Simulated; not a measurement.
# Sb on Ag(100), ontop start, 2x2 cell: work function, bands and core levels, part 4 of 4

What would XPS and UPS show for Sb on Ag(100), ontop start, 2x2 cell? Spin–orbit coupling is left out of the bands throughout.

DFT, PBE, plane-wave PAW, scalar-relativistic; PAW set soft_1 (the session's first sound run).

So far, work function, upper face (eV): step 2 (the clean face) 4.20; step 3 (relaxing the atoms) 4.68; step 4 (bands by layer) 4.68.

## 5. Z+1 stand-in on atom 2

System of this step: CdAg19Sb. The cell holds 21 atoms: 1 Sb, 1 Cd and 19 Ag. Cell: a = 5.869 Å, b = 5.869 Å, c = 25.850 Å, α = 90.0°, β = 90.0°, γ = 90.0°. It derives from Ag. Regions: ad, 1 atom (1 Sb); L1, 4 atoms (1 Cd and 3 Ag); L2, 4 atoms (4 Ag); L3, 4 atoms (4 Ag); rest, 8 atoms (8 Ag). Vacuum lies along c.

An atom with a screened core hole acts much like the next element, so total energies with that element on different sites give core-level shifts.

Input file input.yaml:

```yaml
crystal:
  lattice:
    - [5.8689862838, 0.0, 0.0]
    - [0.0, 5.8689862838, 0.0]
    - [0.0, 0.0, 25.85]
  atoms:
    - { symbol: Sb, position: [0.2509028134, 0.0, 0.6883109222] }
    - { symbol: Cd, position: [-0.0149409109, 0.0, 0.6068297681] }
    - { symbol: Ag, position: [0.5144827575, 0.0, 0.6065592266] }
    - { symbol: Ag, position: [0.0027756862, 0.5, 0.6147991539] }
    - { symbol: Ag, position: [0.4966800833, 0.5, 0.61476658] }
    - { symbol: Ag, position: [0.2499776839, 0.2537126789, 0.5307514214] }
    - { symbol: Ag, position: [0.7503261653, 0.2563708152, 0.5302732825] }
    - { symbol: Ag, position: [0.2499776839, 0.7462873211, 0.5307514214] }
    - { symbol: Ag, position: [0.7503261653, 0.7436291848, 0.5302732825] }
    - { symbol: Ag, position: [0.0, 0.0, 0.450676983] }
    - { symbol: Ag, position: [0.5, 0.0, 0.450676983] }
    - { symbol: Ag, position: [0.0, 0.5, 0.450676983] }
    - { symbol: Ag, position: [0.5, 0.5, 0.450676983] }
    - { symbol: Ag, position: [0.25, 0.25, 0.37040619] }
    - { symbol: Ag, position: [0.75, 0.25, 0.37040619] }
    - { symbol: Ag, position: [0.25, 0.75, 0.37040619] }
    - { symbol: Ag, position: [0.75, 0.75, 0.37040619] }
    - { symbol: Ag, position: [0.0, 0.0, 0.290135397] }
    - { symbol: Ag, position: [0.5, 0.0, 0.290135397] }
    - { symbol: Ag, position: [0.0, 0.5, 0.290135397] }
    - { symbol: Ag, position: [0.5, 0.5, 0.290135397] }
kpoints:
  mp_grid: { grid: [6, 6, 1] }
scf:
  occupations: { method: fermi_dirac, width: 0.05 }
  n_extra_bands: 18
hamiltonian:
  xc: pbe
  pseudopotentials: { kind: paw, paw: { folder: soft_1 } }
output:
  forces: true
  write_potential: true
  volumetric_format: []
efield:
  axis: 3
  dipole_correction: true
```

Started as:

```bash
$ dft run input.yaml --threads 8 --pin off --max-ram 40960MiB --backend cuda --events-out ev --progress --plain --runs-dir out
```

Numbers of over 12 decimals in the logs are rounded to 6 here.

Log:

```text
[...]
Crystal: 21 atoms, lattice volume = 890.403 Å³
Basis set: ecut = 420 eV, 17339 PW (Γ), exchange–correlation on 80×80×360 points (8 copies of the dense FFT grid, shifted against one another)
Bands: 216, of which v1, the nominal top of the filled ones, is band 198 counted from 1 (197 counted from 0)
Symmetry: 2 space group operations
[...]
k-points: 16 of 36 (time reversal used)
[...]
SCF iter   1: F=—  HF=-158961.273204 eV  |F-HF|=—  |Δ(HF+E_count)|=         —  Δρ=3.95e-2  dr2=1.75e1  ethr=3.10e-3  p=0.000 e·Å  D=2.29e-6 V/Å  ΔV_dip=-0.00 eV  dr2_dipole=1.18e0  V_vac-E_F(+/−)=4.64/4.64 eV  ⟨swp⟩=6.1  Hψ=13675  notcnv=0  defer=15
[...]
SCF iter   6: F=—  HF=-158957.025091 eV  |F-HF|=—  |Δ(HF+E_count)|=   2.39e-3  Δρ=1.34e-4  dr2=1.87e-4  ethr=7.14e-7  p=-0.077 e·Å  D=-1.57e-2 V/Å  ΔV_dip=0.41 eV  dr2_dipole=2.02e-5  V_vac-E_F(+/−)=4.62/4.21 eV  ⟨swp⟩=2.1  Hψ=6499  notcnv=0  defer=117
[...]
SCF 1 converged in 10 iterations: F = -158957.024662 eV  dr2 = 8.79e-8
[...]
SCF converged after 10 iterations
[...]
```

The job ended after 3.6 s (1 × NVIDIA GB200 with 8 threads of Arm Neoverse V2, shared host; peak memory 1.7 GiB; 12 s of CPU time).

Numbers from this step:

| Item | Value |
| --- | --- |
| free energy | -158957.0247 eV |
| energy at zero smearing | -158956.9983 eV |
| smearing term TS | 0.05271 eV |
| Fermi energy | 4.415 eV |

## 6. Z+1 stand-in on atom 5

System of this step: CdAg19Sb. The cell holds 21 atoms: 1 Sb, 19 Ag and 1 Cd. Its edges and angles: a = 5.869 Å, b = 5.869 Å, c = 25.850 Å, α = 90.0°, β = 90.0°, γ = 90.0°. It derives from Ag. Regions: ad, 1 atom (1 Sb); L1, 4 atoms (3 Ag and 1 Cd); L2, 4 atoms (4 Ag); L3, 4 atoms (4 Ag); rest, 8 atoms (8 Ag). Vacuum lies along c.

The same swap on atom 5.

Changes to input.yaml since step 5:

```diff
@@ -7,6 +7,6 @@
     - { symbol: Sb, position: [0.2509028134, 0.0, 0.6883109222] }
-    - { symbol: Cd, position: [-0.0149409109, 0.0, 0.6068297681] }
+    - { symbol: Ag, position: [-0.0149409109, 0.0, 0.6068297681] }
     - { symbol: Ag, position: [0.5144827575, 0.0, 0.6065592266] }
     - { symbol: Ag, position: [0.0027756862, 0.5, 0.6147991539] }
-    - { symbol: Ag, position: [0.4966800833, 0.5, 0.61476658] }
+    - { symbol: Cd, position: [0.4966800833, 0.5, 0.61476658] }
     - { symbol: Ag, position: [0.2499776839, 0.2537126789, 0.5307514214] }
```

Log:

```text
[...]
Crystal: 21 atoms, lattice volume = 890.403 Å³
Basis set: ecut = 420 eV, 17339 PW (Γ), exchange–correlation on 80×80×360 points (8 copies of the dense FFT grid, shifted against one another)
Bands: 216, of which v1, the nominal top of the filled ones, is band 198 counted from 1 (197 counted from 0)
Symmetry: 2 space group operations
[...]
k-points: 16 of 36 (time reversal used)
[...]
SCF iter   1: F=—  HF=-158961.486725 eV  |F-HF|=—  |Δ(HF+E_count)|=         —  Δρ=3.99e-2  dr2=1.77e1  ethr=3.10e-3  p=0.000 e·Å  D=2.51e-6 V/Å  ΔV_dip=-0.00 eV  dr2_dipole=9.38e-1  V_vac-E_F(+/−)=4.62/4.62 eV  ⟨swp⟩=6.1  Hψ=13468  notcnv=0  defer=22
[...]
SCF iter   6: F=—  HF=-158957.136128 eV  |F-HF|=—  |Δ(HF+E_count)|=   2.41e-3  Δρ=1.75e-4  dr2=2.73e-4  ethr=7.44e-7  p=-0.070 e·Å  D=-1.42e-2 V/Å  ΔV_dip=0.37 eV  dr2_dipole=1.79e-5  V_vac-E_F(+/−)=4.59/4.22 eV  ⟨swp⟩=2.7  Hψ=6619  notcnv=0  defer=118
[...]
SCF 1 converged in 11 iterations: F = -158957.135600 eV  dr2 = 1.47e-8
[...]
SCF converged after 11 iterations
[...]
```

Wall time 4.7 s (1 × NVIDIA GB200 with 8 threads); peak memory 1.8 GiB.

Numbers from this step:

```yaml
free_energy: -158957.1356 eV
energy_at_zero_smearing: -158957.1127 eV
smearing_term_ts: 0.04576 eV
fermi_energy: 4.425 eV
```

## 7. Z+1 stand-in on atom 10

System of this step: CdAg19Sb. The cell holds 21 atoms: 1 Sb, 19 Ag and 1 Cd. Cell: a = 5.869 Å, b = 5.869 Å, c = 25.850 Å, α = 90.0°, β = 90.0°, γ = 90.0°. It derives from Ag. Regions: ad, 1 atom (1 Sb); L1, 4 atoms (4 Ag); L2, 4 atoms (4 Ag); L3, 4 atoms (1 Cd and 3 Ag); rest, 8 atoms (8 Ag). Vacuum lies along c.

The same swap on atom 10.

Changes to input.yaml since step 6:

```diff
@@ -10,3 +10,3 @@
     - { symbol: Ag, position: [0.0027756862, 0.5, 0.6147991539] }
-    - { symbol: Cd, position: [0.4966800833, 0.5, 0.61476658] }
+    - { symbol: Ag, position: [0.4966800833, 0.5, 0.61476658] }
     - { symbol: Ag, position: [0.2499776839, 0.2537126789, 0.5307514214] }
@@ -15,3 +15,3 @@
     - { symbol: Ag, position: [0.7503261653, 0.7436291848, 0.5302732825] }
-    - { symbol: Ag, position: [0.0, 0.0, 0.450676983] }
+    - { symbol: Cd, position: [0.0, 0.0, 0.450676983] }
     - { symbol: Ag, position: [0.5, 0.0, 0.450676983] }
```

Log:

```text
[...]
Crystal: 21 atoms, lattice volume = 890.403 Å³
Basis set: ecut = 420 eV, 17339 PW (Γ), exchange–correlation on 80×80×360 points (8 copies of the dense FFT grid, shifted against one another)
Bands: 216, of which v1, the nominal top of the filled ones, is band 198 counted from 1 (197 counted from 0)
Symmetry: 2 space group operations
[...]
k-points: 16 of 36 (time reversal used)
[...]
SCF iter   1: F=—  HF=-158961.306800 eV  |F-HF|=—  |Δ(HF+E_count)|=         —  Δρ=3.98e-2  dr2=1.91e1  ethr=3.10e-3  p=0.000 e·Å  D=2.53e-6 V/Å  ΔV_dip=-0.00 eV  dr2_dipole=2.34e0  V_vac-E_F(+/−)=4.64/4.64 eV  ⟨swp⟩=6.1  Hψ=13440  notcnv=0  defer=21
[...]
SCF iter   6: F=—  HF=-158957.020111 eV  |F-HF|=—  |Δ(HF+E_count)|=   4.51e-3  Δρ=1.78e-4  dr2=2.78e-4  ethr=7.22e-7  p=-0.085 e·Å  D=-1.73e-2 V/Å  ΔV_dip=0.45 eV  dr2_dipole=9.16e-6  V_vac-E_F(+/−)=4.67/4.22 eV  ⟨swp⟩=3.1  Hψ=7258  notcnv=0  defer=104
[...]
SCF 1 converged in 10 iterations: F = -158957.018518 eV  dr2 = 9.30e-8
[...]
SCF converged after 10 iterations
[...]
```

Elapsed: 4.4 s, on 1 × NVIDIA GB200 with 8 threads; peak memory 1.8 GiB; 12 s of CPU time.

Numbers from this step:

```
free energy             : -158957.0185 eV
energy at zero smearing : -158956.9947 eV
smearing term TS        : 0.04769 eV
Fermi energy            : 4.393 eV
```

## 8. Shifts from the Z+1 runs

An atom with a screened core hole acts like the next element, so the difference of two such total energies is the shift between the two sites; positive is more bound. Shifts count from the last listed atom of each element.

| atom | region | replaced by | shell meant | free energy (eV) | shift (eV) |
| --- | --- | --- | --- | --- | --- |
| Ag2 | layer 1 | Cd | 3d | -158957.025 | -0.01 |
| Ag5 | layer 1 | Cd | 3d | -158957.136 | -0.12 |
| Ag10 | layer 3 | Cd | 3d | -158957.019 | +0.00 |

The stand-in's nearest image is 5.9 Å away. The method gives no absolute levels and the same shift for every shell of an atom.

## 9. Other settings

This step: DFT, PBE, plane-wave PAW, scalar-relativistic; changed: scf.occupations.method = "tetrahedron_uncorrected", scf.eigensolver.kind = "davidson", basis.precision = "f64".

System of this step: Ag20Sb. The cell holds 21 atoms: 1 Sb and 20 Ag. Cell: a = 5.869 Å, b = 5.869 Å, c = 25.850 Å, α = 90.0°, β = 90.0°, γ = 90.0°. It derives from Ag. How the cell was made: adsorbate; added: Sb; site: ontop; coverage 0.25 monolayer; cell: 2x2; on one face. Regions: ad, 1 atom (1 Sb); L1, 4 atoms (4 Ag); L2, 4 atoms (4 Ag); L3, 4 atoms (4 Ag); rest, 8 atoms (8 Ag). Vacuum lies along c.

Some settings are changed to see whether the read-outs move.

Changes to input.yaml since step 7:

```diff
@@ -15,3 +15,3 @@
     - { symbol: Ag, position: [0.7503261653, 0.7436291848, 0.5302732825] }
-    - { symbol: Cd, position: [0.0, 0.0, 0.450676983] }
+    - { symbol: Ag, position: [0.0, 0.0, 0.450676983] }
     - { symbol: Ag, position: [0.5, 0.0, 0.450676983] }
@@ -30,4 +30,5 @@
 scf:
-  occupations: { method: fermi_dirac, width: 0.05 }
-  n_extra_bands: 18
+  occupations: { method: tetrahedron_uncorrected }
+  n_extra_bands: 25
+  eigensolver: { kind: davidson }
 hamiltonian:
@@ -39,2 +40,13 @@
   volumetric_format: []
+  dos:
+    projected:
+      site_lists:
+        adsorbate: [0]
+        layer_1: [1, 2, 3, 4]
+        layer_2: [5, 6, 7, 8]
+        layer_3: [9, 10, 11, 12]
+        other_layers: [13, 14, 15, 16, 17, 18, 19, 20]
+    de: 0.05
+    e_range: [-30, 12]
+    method: { smearing: { sigma: 0.15, scheme: gaussian } }
 efield:
@@ -42 +54,3 @@
   dipole_correction: true
+basis:
+  precision: f64
```

Log:

```text
[...]
davidson cushion auto → on  (no smearing: the cushion is to keep the highest requested band from converging to the state above it; pin scf.eigensolver.cushion to override)
[...]
Crystal: 21 atoms, lattice volume = 890.403 Å³
Basis set: ecut = 420 eV, 17339 PW (Γ), exchange–correlation on 80×80×360 points (8 copies of the dense FFT grid, shifted against one another)
Bands: 223, of which v1, the nominal top of the filled ones, is band 198 counted from 1 (197 counted from 0)
Symmetry: 2 space group operations
[...]
k-points: 16 of 36 (time reversal used)
[...]
SCF iter   6: F=—  HF=-158292.730801 eV  |F-HF|=—  |Δ(HF+E_count)|=   2.21e-2  Δρ=3.15e-3  dr2=3.71e-1  ethr=2.53e-4  p=-0.018 e·Å  D=-3.72e-3 V/Å  ΔV_dip=0.10 eV  dr2_dipole=4.22e-2  V_vac-E_F(+/−)=4.63/4.53 eV  ⟨swp⟩=3.0  Hψ=8044  notcnv=0  κ⁻¹=1.4e-4(r=5)
[...]
SCF 1 converged in 17 iterations: F = -158292.692484 eV  dr2 = 1.10e-8
[...]
SCF converged after 17 iterations
[...]
```

Run time: 6.2 s. Hardware: 1 × NVIDIA GB200 with 8 threads; peak memory 1.9 GiB; 27 s of CPU time.

Numbers from this step:

- free energy: -158292.6925 eV
- Fermi energy: 4.323 eV
- share of occupied states in no projected shell: 0.0096 of the occupied states in the window
- DOS at the Fermi level: 6.543 states/eV/cell
- work function, upper face: 4.657 eV
- work function, lower face: 4.237 eV

Side by side:

| quantity | this run | base run | difference |
| --- | --- | --- | --- |
| work function, upper face (eV) | 4.6573 | 4.6825 | -0.0252 |
| work function, lower face (eV) | 4.2366 | 4.2459 | -0.00930 |
| DOS at the Fermi level (states/eV/cell) | 6.5433 | 6.6989 | -0.156 |

The work function move by 0.03 eV at most against the base run, so this change doesn't matter for them.

## 10. What came out

```
work function                                                                 : 4.68 eV (other face 4.25 eV)
change from the clean face                                                    : +0.48 eV
Ag 4d centre of the filled part above −10 eV, from the plotted curve, layer 1 : -4.08 eV
Ag 4d centre of the filled part above −10 eV, from the plotted curve, layer 3 : -4.23 eV
Ag core shifts among the listed atoms, from the last listed one               : -0.12 to +0.00 eV
```

What this shows: The Fermi level of Sb on Ag(100), ontop start, 2x2 cell lies 4.68 eV (other face 4.25 eV) below the vacuum, a change of +0.48 eV from the clean face. Only the strongest levels a point were stored, too few to count surface states. The group slid 1.5 Å sideways from its starting site. After relaxation Sb1 stands 2.01 Å above the top layer, bonded to 2 Ag atoms at 2.62 Å. The bare lower face differs from the lower face of the clean 1×1 slab by 0.03 eV, a measure of the error from mesh and slab. Core shifts by the Z+1 route: Ag -0.12 to +0.00 eV. At 21.2 eV the valence spectrum has its highest listed peak within 10.8 eV at 3.5 eV (Ag 4d). At 1486.7 eV the valence spectrum has its highest listed peak within 13 eV at 3.5 eV (Ag 4d). The shell named is the one with most of the intensity, cross sections included, not always the one with most states there. In the main run, from 1486.7 eV towards hard X-rays the Ag 5s share grows by 8 points, as its cross section falls more slowly with photon energy than those of the shells it gains on. Semilocal functionals put filled localised shells such as Sb 4d too near the top of the filled states. Spin–orbit coupling is left out, which matters for the heavy atoms here. The slab's own atoms span 8.4 Å, so bulk bands appear as a few quantum-well levels, and states of the two faces can mix.

[Logs are printed without paths, hosts, clocks, repeated set-up lines and the standing remarks that a program may print on its own settings, such as how far it seeks lower states.]

[Hosts, paths, dates, database ids (printed as entryN), source tags and the programs' standing remarks are cut or masked in the printed files.]

[Maps of the electrostatic potential energy from the program leave out the sawtooth potential of an applied field or a dipole correction, so their vacuum need not be flat; work functions include it.]
